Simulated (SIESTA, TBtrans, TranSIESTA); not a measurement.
# Green-function transport: 7 atomic layers of GaAs(001), As-terminated, between Au(100) leads (relaxed at zero bias, lead layers held), part 2 of 4

Which level of theory is enough for the transmission of 7 atomic layers of GaAs(001), As-terminated, between Au(100) leads (relaxed at zero bias, lead layers held)? The current runs along the third cell vector; the first and last atoms are layers of the leads.

SIESTA 5.4.2, TranSIESTA 5.4.2 and TBtrans 5.4.2; PBE, numerical atomic orbitals (DZP), PseudoDojo norm-conserving files converted to PSML; other levels are named step by step (the session's first sound run).

So far. Step 2 (Relaxation with the leads held): The path lists 7 of the run's 8 geometries; the energy of the last one is missing from the table. From the first geometry to the last the energy changes by -0.353 eV. Step 3 (The electrode): SIESTA lists orbital radii in bohr. The longest on the lead's atoms, 6.13 bohr, is 3.24 Å, so two such orbitals overlap up to 6.49 Å; the nearest atoms of layers two apart are 10.63 Å apart.

### Step 4. Self-consistent junction, 0 V

This step: PBE, numerical atomic orbitals (DZP), PseudoDojo norm-conserving files converted to PSML; open system by non-equilibrium Green functions (TranSIESTA 5.4.2).

System of this step: 7 atomic layers of GaAs(001), As-terminated, between Au(100) leads as built, then relaxed. The cell holds 33 atoms: 26 Au, 4 As and 3 Ga. Cell: a = 4.170 Å, b = 4.170 Å, c = 36.652 Å, α = 90.0°, β = 90.0°, γ = 90.0°. Regions: left electrode layer, 8 atoms (8 Au); scattering region, 17 atoms (10 Au, 4 As and 3 Ga); right electrode layer, 8 atoms (8 Au). The structure's axis is c.

The scattering region is made self-consistent with the leads attached; the density comes from a contour in the complex plane, and the charge is free to flow in or out.

Contents of DEV.fdf:

```
SystemLabel DEV
NumberOfAtoms 33
NumberOfSpecies 3
%block ChemicalSpeciesLabel
  1 79 Au
  2 33 As
  3 31 Ga
%endblock ChemicalSpeciesLabel
LatticeConstant 1.0 Ang
%block LatticeVectors
  4.170000 0.000000 0.000000
  0.000000 4.170000 0.000000
  0.000000 0.000000 36.652226
%endblock LatticeVectors
AtomicCoordinatesFormat Ang
%block AtomicCoordinatesAndAtomicSpecies
  0.000000 0.000000 1.042500 1
  2.085000 2.085000 1.042500 1
  2.085000 0.000000 3.127500 1
  0.000000 2.085000 3.127500 1
  0.000000 0.000000 5.212500 1
  2.085000 2.085000 5.212500 1
  2.085000 0.000000 7.297500 1
  0.000000 2.085000 7.297500 1
  -0.000000 -0.000000 9.332277 1
  2.085000 2.085000 9.313864 1
  2.085000 -0.000000 11.237288 1
  -0.000000 2.085000 11.513153 1
  0.000000 0.000000 13.114879 2
  2.085000 0.000000 14.536814 3
  2.085000 2.085000 15.907311 2
  0.000000 2.085000 17.283593 3
  0.000000 0.000000 18.660816 2
  2.085000 0.000000 20.031206 3
  2.085000 2.085000 21.454201 2
  2.085000 0.000000 23.343605 1
  -0.000000 2.085000 23.053852 1
  0.000000 -0.000000 25.270543 1
  2.085000 2.085000 25.255397 1
  2.085000 0.000000 27.304929 1
  0.000000 2.085000 27.308312 1
  0.000000 0.000000 29.354726 1
  2.085000 2.085000 29.354726 1
  2.085000 0.000000 31.439726 1
  0.000000 2.085000 31.439726 1
  0.000000 0.000000 33.524726 1
  2.085000 2.085000 33.524726 1
  2.085000 0.000000 35.609726 1
  0.000000 2.085000 35.609726 1
%endblock AtomicCoordinatesAndAtomicSpecies
XC.Functional GGA
XC.Authors PBE
PAO.BasisSize DZP
PAO.EnergyShift 0.01 Ry
PAO.SplitNorm 0.15
Mesh.Cutoff 300 Ry
ElectronicTemperature 300 K
Spin non-polarized
MaxSCFIterations 200
SCF.MustConverge true
SCF.DM.Tolerance 0.002
SCF.H.Tolerance 0.03 eV
TS.SCF.DM.Tolerance 0.0001
TS.SCF.H.Tolerance 2.205e-04 Ry
SCF.Mixer.Method Pulay
SCF.Mixer.Weight 0.05
SCF.Mixer.History 10
WriteMullikenPop 1
%block kgrid.MonkhorstPack
  6 0 0 0.0
  0 6 0 0.0
  0 0 2 0.0
%endblock kgrid.MonkhorstPack
%block TS.Elecs
  Left
  Right
%endblock TS.Elecs
%block TS.Elec.Left
  HS ELEC.TSHS
  DM-init bulk
  chemical-potential Left
  semi-inf-direction -A3
  electrode-position 1
  bulk true
  Eta 0.0001 eV
  Out-of-core true
  tbt.Out-of-core false
%endblock TS.Elec.Left
%block TS.Elec.Right
  HS ELEC.TSHS
  DM-init bulk
  chemical-potential Right
  semi-inf-direction +A3
  electrode-position end -1
  bulk true
  Eta 0.0001 eV
  Out-of-core true
  tbt.Out-of-core false
%endblock TS.Elec.Right
%block TS.ChemPots
  Left
  Right
%endblock TS.ChemPots
%block TS.ChemPot.Left
  mu V/2
  contour.eq
    begin
      C-Left
      T-Left
    end
%endblock TS.ChemPot.Left
%block TS.Contour.C-Left
  part circle
  from -130.0 eV + V/2 to -10 kT + V/2
  points 40
  method g-legendre
%endblock TS.Contour.C-Left
%block TS.Contour.T-Left
  part tail
  from prev to inf
  points 10
  method g-fermi
%endblock TS.Contour.T-Left
%block TS.ChemPot.Right
  mu -V/2
  contour.eq
    begin
      C-Right
      T-Right
    end
%endblock TS.ChemPot.Right
%block TS.Contour.C-Right
  part circle
  from -130.0 eV - V/2 to -10 kT - V/2
  points 40
  method g-legendre
%endblock TS.Contour.C-Right
%block TS.Contour.T-Right
  part tail
  from prev to inf
  points 10
  method g-fermi
%endblock TS.Contour.T-Right
TS.Elecs.Neglect.Principal true
TS.Contours.Eq.Pole 2.5 eV
%block TS.Contours.nEq
  neq
%endblock TS.Contours.nEq
%block TS.Contour.nEq.neq
  part line
  from -|V|/2 - 5 kT to |V|/2 + 5 kT
  delta 0.02 eV
  method mid-rule
%endblock TS.Contour.nEq.neq
Diag.ParallelOverK true
SaveElectrostaticPotential true
DM.UseSaveDM true
SolutionMethod transiesta
TS.Voltage 0 eV
TS.SCF.dQ.Converge false
TS.Contours.nEq.Eta 0.005 eV
```

Launch:

```
$ OMP_NUM_THREADS=1 mpirun -n 4 siesta DEV.fdf > dzp.scf0.out
```

Output:

```text
[set-up: chosen lines alone; mixer, timer, moment and ruler lines and repeats of a warning are left out throughout]
                           *  WELCOME TO SIESTA  *
reinit: Reading from file DEV.fdf
reinit: System Label: DEV
Semicore shell(s) with  8 electrons included in the valence for Au
Semicore shell(s) with 10 electrons included in the valence for As
Semicore shell(s) with 10 electrons included in the valence for Ga
# WARNING: This information might be incomplete!
siesta: System type = bulk
initatomlists: Number of atoms, orbitals, and projectors:     33   620   776
redata: Spin configuration                          = none
redata: Mesh Cutoff                                 =   300.0000 Ry
redata: Max. number of SCF Iter                     =      200
Total number of electrons:   593.000000
siesta: k-grid: Number of k-points = 46
Electrode: Left has very few k-points in the semi-infinite direction, at least 20 is recommended.
ts: Voltage                                         =    0.0000 Volts
ts: Electronic temperature                          =  300.000000 K
ts: Solution method                                 =    BTD
ts:           >> Electrodes <<
ts: >> Left
ts:   Semi-infinite direction for electrode         = negative wrt. E3
ts:   Chemical shift                                =    0.000000 eV
ts:   Electronic temperature                        =  300.000000 K
ts:   Bulk H, S in electrode region                 =    T
ts: >> Right
ts:   Semi-infinite direction for electrode         = positive wrt. E3
ts:   Chemical shift                                =    0.000000 eV
ts:   Electronic temperature                        =  300.000000 K
ts:   Bulk H, S in electrode region                 =    T
ts:            >> Residual contour <<
ts:    Number of poles                              =   16
ts:          >> Equilibrium contour <<
 Left principal cell is perfect!
 Right principal cell is perfect!
Attempting to read DM, EDM from TSDE file... Failed...
Attempting to read DM from file... Failed...
transiesta: Initialization run using siesta
InitMesh: MESH = 48 x 48 x 384 = 884736
InitMesh: Mesh cutoff (required, used) =   300.000   303.364 Ry
[...]
iscf     Eharris(eV)        E_KS(eV)     FreeEng(eV)     dDmax    Ef(eV) dHmax(eV)
   scf:    1  -118651.040112  -121273.868640  -121273.920093  1.724394 -0.141705403.149375
   scf:    2   -26485.432227   -93814.647853   -93814.689027 15.000229  8.847404**********
   scf:    3  -125214.719264  -122425.361294  -122425.391632 15.080525  0.100615111.583864
   scf:    4  -122552.488470  -122534.496860  -122534.519863  0.329156  0.120513 38.407493
   scf:    5  -122534.043962  -122540.538844  -122540.563608  0.091589  0.074635 33.623953
   scf:    6  -122548.102002  -122546.021034  -122546.045655  0.093624 -0.042598 41.876742
   scf:    7  -122602.375254  -122579.460085  -122579.485041  0.363058 -1.284737 34.736206
   scf:    8  -122602.839018  -122592.817345  -122592.843324  0.153032 -1.727138 19.669834
   scf:    9  -122598.559507  -122597.924603  -122597.952071  0.145752 -1.990127  2.907225
   scf:   10  -122598.740287  -122598.600960  -122598.627302  0.064365 -2.236551  2.824692
   scf:   11  -122598.288620  -122598.605289  -122598.632285  0.031376 -2.232564  4.345502
   scf:   12  -122598.794379  -122598.742516  -122598.769253  0.008880 -2.226359  1.608325
   scf:   13  -122598.739997  -122598.754967  -122598.781813  0.005387 -2.246135  0.833151
   scf:   14  -122598.732885  -122598.753154  -122598.780161  0.013841 -2.245199  0.885305
   scf:   15  -122598.767022  -122598.762091  -122598.789075  0.003864 -2.251767  0.502731
   scf:   16  -122598.765740  -122598.765105  -122598.792053  0.004050 -2.253971  0.284413
   scf:   17  -122598.769801  -122598.767938  -122598.795022  0.008511 -2.260240  0.096429
   scf:   18  -122598.768162  -122598.768152  -122598.795237  0.002169 -2.264596  0.064431
   scf:   19  -122598.768144  -122598.768184  -122598.795276  0.000397 -2.264724  0.048292
   scf:   20  -122598.768263  -122598.768232  -122598.795334  0.000817 -2.266053  0.029286
SCF Convergence by DM+H criterion
max |DM_out - DM_in|         :     0.0008169691
max |H_out - H_in|      (eV) :     0.0292861963
SCF cycle converged after 20 iterations
[...]
*  WELCOME TO TRANSIESTA  *
[...]
transiesta: Initializing bulk DM in electrodes.
[...]
transiesta: Charge distribution, target =    593.00000
Total charge                  [Q]  :    593.01029
Device                        [D]  :    287.86525
Left                          [E1] :   150.85303
Left                 / device [C1] :     1.14305
Right                         [E2] :   150.85303
Right                / device [C2] :     1.14896
Other                         [O]  :      1.14697
Excess charge                [dQ]  :  1.02938E-02
ts-q:         D        E1        C1        E2        C2         dQ
ts-q:   288.297   150.853     1.469   150.853     1.400  0.102E+01
[...]
iscf     Eharris(eV)        E_KS(eV)     FreeEng(eV)     dDmax    Ef(eV) dHmax(eV)
ts-scf:    1  -142155.950954  -142152.368608  -142152.368608  0.207197 -2.266053 10.902853
ts-q:   287.734   150.853     1.077   150.853     1.250 -0.864E-01
[... further lines left out ...]
ts-q:   287.867   150.853     1.246   150.853     1.228  0.194E+00
ts-scf:    5  -142146.803092  -142146.048951  -142146.048951  0.018341 -2.266053  1.559623
ts-q:   287.807   150.853     1.192   150.853     1.189  0.411E-01
ts-scf:    6  -142142.558332  -142144.329246  -142144.329246  0.020828 -2.266053  0.730437
ts-q:   287.838   150.853     1.193   150.853     1.183  0.666E-01
ts-scf:    7  -142144.525759  -142144.432543  -142144.432543  0.011486 -2.266053  0.254907
ts-q:   287.824   150.853     1.150   150.853     1.159 -0.146E-01
ts-scf:    8  -142142.209998  -142143.340759  -142143.340759  0.013088 -2.266053  0.945804
ts-q:   287.859   150.853     1.189   150.853     1.180  0.813E-01
ts-scf:    9  -142145.684270  -142144.528224  -142144.528224  0.017001 -2.266053  0.504376
ts-q:   287.832   150.853     1.156   150.853     1.161  0.313E-02
ts-scf:   10  -142142.788320  -142143.675773  -142143.675773  0.015822 -2.266053  0.661622
ts-q:   287.845   150.853     1.205   150.853     1.188  0.905E-01
ts-scf:   11  -142146.550476  -142145.129174  -142145.129174  0.017325 -2.266053  0.811559
ts-q:   287.843   150.853     1.170   150.853     1.169  0.354E-01
ts-scf:   12  -142143.351724  -142144.256885  -142144.256885  0.014991 -2.266053  0.195778
ts-q:   287.841   150.853     1.168   150.853     1.168  0.295E-01
ts-scf:   13  -142144.185908  -142144.221667  -142144.221667  0.001478 -2.266053  0.255546
ts-q:   287.842   150.853     1.179   150.853     1.173  0.471E-01
ts-scf:   14  -142144.828199  -142144.525355  -142144.525355  0.004091 -2.266053  0.061442
ts-q:   287.842   150.853     1.177   150.853     1.172  0.437E-01
ts-scf:   15  -142144.410694  -142144.468244  -142144.468244  0.000830 -2.266053  0.002836
ts-q:   287.842   150.853     1.177   150.853     1.172  0.438E-01
ts-scf:   16  -142144.469293  -142144.468764  -142144.468764  0.000056 -2.266053  0.001904
SCF Convergence by DM+H criterion
max |DM_out - DM_in|         :     0.0000558253
max |H_out - H_in|      (eV) :     0.0019038869
     Q(TS) - Q(dev)          :     0.0437770480
SCF cycle converged after 16 iterations
[...]
siesta: E_KS(eV) =          -122598.8498
[...]
Max    1.832290    constrained
[...]
Max    1.832290    constrained
[...]
transiesta: Charge distribution, target =    593.00000
Total charge                  [Q]  :    593.04378
Device                        [D]  :    287.84173
Left                          [E1] :   150.85303
Left                 / device [C1] :     1.17676
Right                         [E2] :   150.85303
Right                / device [C2] :     1.17226
Other                         [O]  :      1.14697
Excess charge                [dQ]  :  4.37770E-02
[...]
siesta: Final energy (eV):
siesta:  Band Struct. =  -18865.851172
siesta:       Kinetic =   43475.048842
siesta:       Hartree =   79278.609885
siesta:         Edftu =       0.000000
siesta:       Eso     =       0.000000
siesta:    Ext. field =       0.000000
siesta:         Exch. =  -21420.312148
siesta:         Corr. =   -1294.565314
siesta:     Bulk bias =       0.000000
siesta:   Exch.-corr. =  -22714.877461
siesta:  Ion-electron = -204831.969206
siesta:       Ion-ion =  -17805.661851
siesta:       Ekinion =       0.000000
siesta: D3 dispersion =       0.000000
siesta:         Total = -122598.849791
ts:         E-dN  =       0.000000
ts:     Band Stru =   -8671.814645
ts:       Kinetic =   25008.363116
ts:      Ion-elec = -205910.902453
ts:         Total = -142144.468764
siesta:         Fermi =      -2.266053
[...]
WARNING: BASIS_ENTHALPY and BASIS_HARRIS_ENTHALPY files are deprecated. They will be removed in future releases.
[...]
Job completed
Job completed
```

Elapsed: 8.3 min, on 4 MPI ranks of Arm Neoverse V1, shared host; peak memory 1.4 GiB.

This step gave:

```yaml
orbitals: 620
excess_charge_of_the_open_region: 0.0438 e
```

The open region is not held to a fixed charge; it ends 0.044 electron over neutrality, which can shift levels.

### Step 5. T(E) at 0 V

This step: PBE, numerical atomic orbitals (DZP), PseudoDojo norm-conserving files converted to PSML; open system by non-equilibrium Green functions (TBtrans 5.4.2).

T(E) comes from the Green function of the saved Hamiltonian with both leads attached, energy by energy.

Contents of TBT.fdf:

```
TS.Voltage 0 eV
%block TBT.k
  12 0 0 0.0
  0 12 0 0.0
  0 0 1 0.0
%endblock TBT.k
%block TBT.Contour.line
  from -0.62 eV to 0.62 eV
  delta 0.04 eV
  method mid-rule
%endblock TBT.Contour.line
TBT.T.Bulk true
TBT.DOS.Gf true
TBT.T.Eig 0
TBT.Elecs.Eta 0.0001 eV
%include DEV.fdf
```

Launch:

```
$ OMP_NUM_THREADS=1 mpirun -n 4 tbtrans TBT.fdf > dzp.tbt0.out
```

Output:

```text
[set-up: chosen lines alone; mixer, timer, moment and ruler lines and repeats of a warning are left out throughout]
                           *  WELCOME TO TBtrans  *
reinit: Reading from file TBT.fdf
reinit: System Label: DEV
tbt: Number of transport k-points = 74
tbt: Electronic temperature (reference)             =  300.0000 K
tbt: No applied bias
tbt:           >> Electrodes <<
tbt: >> Left
tbt:   Chemical shift                               =    0.000000 eV
tbt:   Electronic temperature                       =  300.000000 K
tbt:   Electrode self-energy imaginary Eta          =  0.1000E-03 eV
tbt: >> Right
tbt:   Chemical shift                               =    0.000000 eV
tbt:   Electronic temperature                       =  300.000000 K
tbt:   Electrode self-energy imaginary Eta          =  0.1000E-03 eV
ts:              >> TBtrans contour <<
 Left principal cell is perfect!
 Right principal cell is perfect!
Region (17): [A]-device
  [ 9 -- 25 ]
  [ 1 -- 8 ]
  [ 9 -- 14 ]
  [ 26 -- 33 ]
  [ 19 -- 25 ]
Region (4): [TRI] device region
tbt: [memory] sum of electrode and sparse: 10.764 MB
tbt: Estimated file size of DEV.TBT.nc: 5.461 MB
[...]
Currents (ensure entire Fermi function window):
Left -> Right, V [V] / I [A]:  0.00000     V /  0.00000     A
Left -> Right, V [V] / P [W]:  0.00000     V /  0.00000     W
```

Run time: 3.8 min. Hardware: 4 MPI ranks; peak memory 0.22 GiB.

This step gave:

```
transmission at the Fermi level : 0.2630
open channels of the lead       : 1.923
conductance                     : 0.2684 G₀
conductance per area            : 1.20e14 S/m²
```

One spin. Table of transmission by energy, zero at the Fermi level:

```tsv
energy (eV)	transmission
-0.600	0.209
-0.560	0.198
-0.480	0.179
-0.440	0.177
-0.360	0.217
-0.320	0.209
-0.240	0.218
-0.200	0.219
-0.160	0.226
-0.080	0.243
-0.040	0.252
0.000	0.263
0.040	0.301
0.080	0.284
0.160	0.265
0.200	0.292
0.240	0.291
0.320	0.293
0.360	0.307
0.440	0.337
0.480	0.327
0.560	0.326
0.600	0.328
```

At the mean Fermi level; k in fractions of b1, b2. Transmission by k, the first 40 of 74 rows:

```tsv
k1	k2	weight	t
-0.4167	0	0.01389	0.9489
-0.3333	0	0.01389	0.8514
-0.25	0	0.01389	0.7508
-0.1667	0	0.01389	0.7903
-0.08333	0	0.01389	0.8425
0	0	0.006944	0.9846
0.5	0	0.006944	0.9422
-0.4167	0.08333	0.01389	0.3548
-0.3333	0.08333	0.01389	0.2742
-0.25	0.08333	0.01389	0.2555
-0.1667	0.08333	0.01389	0.1832
-0.08333	0.08333	0.01389	0.8875
0	0.08333	0.01389	0.8542
0.08333	0.08333	0.01389	0.8875
0.1667	0.08333	0.01389	0.1832
0.25	0.08333	0.01389	0.2555
0.3333	0.08333	0.01389	0.2742
0.4167	0.08333	0.01389	0.3548
0.5	0.08333	0.01389	0.397
-0.4167	0.1667	0.01389	0.1779
-0.3333	0.1667	0.01389	0.173
-0.25	0.1667	0.01389	0.07463
-0.1667	0.1667	0.01389	0.02368
-0.08333	0.1667	0.01389	0.2272
0	0.1667	0.01389	0.8536
0.08333	0.1667	0.01389	0.2272
0.1667	0.1667	0.01389	0.02368
0.25	0.1667	0.01389	0.07463
0.3333	0.1667	0.01389	0.173
0.4167	0.1667	0.01389	0.1779
0.5	0.1667	0.01389	0.1122
-0.4167	0.25	0.01389	0.01378
-0.3333	0.25	0.01389	0.01507
-0.25	0.25	0.01389	0.007726
-0.1667	0.25	0.01389	0.08027
-0.08333	0.25	0.01389	0.2231
0	0.25	0.01389	0.69
0.08333	0.25	0.01389	0.2231
0.1667	0.25	0.01389	0.08027
0.25	0.25	0.01389	0.007726
```

Mulliken DOS an atom, one spin over height of the atomic layer and energy from the Fermi level.

Ten even steps from '0' (0.050 states/eV) to '9' (0.318 states/eV), each cell a mean:
```
322110112223
222110112223
334110125323
459210129434
348210128434
348210128444
235110115333
348210129533
234110114323
235110115323
447210128434
335110115334
335100015333
345100015333
346110116333
346110116433
347110116534
347110118543
335110115333
334010114333
334010104323
334010104323
```
Columns: height of the atomic layer (Å) from 9.32 to 27.3 (not evenly spaced); rows upwards: energy from the Fermi level (eV) from -0.6 to 0.6.

One spin. Open channels of the lead against energy, zero at the Fermi level:

energy (eV), open channels of the lead and a bar from the least value:
```
   -0.600       1.70 
   -0.560       1.70 
   -0.480       1.76 ######
   -0.440       1.78 #########
   -0.360       1.78 #########
   -0.320       1.76 ######
   -0.240       1.81 ############
   -0.200       1.81 ############
   -0.160       1.81 ############
   -0.080       1.92 ########################
   -0.040       1.92 ########################
    0.000       1.92 ########################
    0.040       1.92 ########################
    0.080       1.87 ##################
    0.160       1.92 ########################
    0.200       1.92 ########################
    0.240       1.92 ########################
    0.320       1.98 ##############################
    0.360       1.98 ##############################
    0.440       1.98 ##############################
    0.480       1.92 ########################
    0.560       1.98 ##############################
    0.600       1.98 ##############################
```

One spin; device region. The density of states, device by energy, zero at the Fermi level; read off at these points:

```tsv
energy (eV)	density of states, device (states/eV)
-0.600	2.13
-0.560	2.11
-0.520	2.09
-0.480	2.09
-0.440	2.13
-0.400	2.28
-0.360	2.86
-0.320	2.53
-0.280	2.46
-0.240	2.40
-0.200	2.32
-0.160	2.25
-0.120	2.25
-0.080	2.24
-0.040	2.23
0.000	2.31
0.040	2.88
0.080	2.15
0.120	1.98
0.160	2.01
0.200	2.86
0.240	2.15
0.280	2.41
0.320	2.80
0.360	2.57
0.400	2.87
0.440	2.73
0.480	2.07
0.520	1.91
0.560	1.91
0.600	1.91
```

The conductance is 0.268 G0. By hand: With G0 = 2e²/h = 77.48 µS, G = 0.268 × 77.48 µS = 20.8 µS, a resistance of 48.1 kΩ a cell. Per area that is a resistance of 0.00836 Ω µm², or 7.19 fΩ m² once the contact resistance of the lead's 1.916 channels (thermal mean) is taken off.

[end of part 2 of 4]

[Logs are printed without paths, hosts, clocks, repeated set-up lines and the standing remarks that a program may print on its own settings, such as how far it seeks lower states.]

[Hosts, paths, dates, database ids (printed as entryN), source tags and the programs' standing remarks are cut or masked in the printed files.]

[The hand estimate by Mott's formula is printed only where it lies within 25 % of the full integral.]
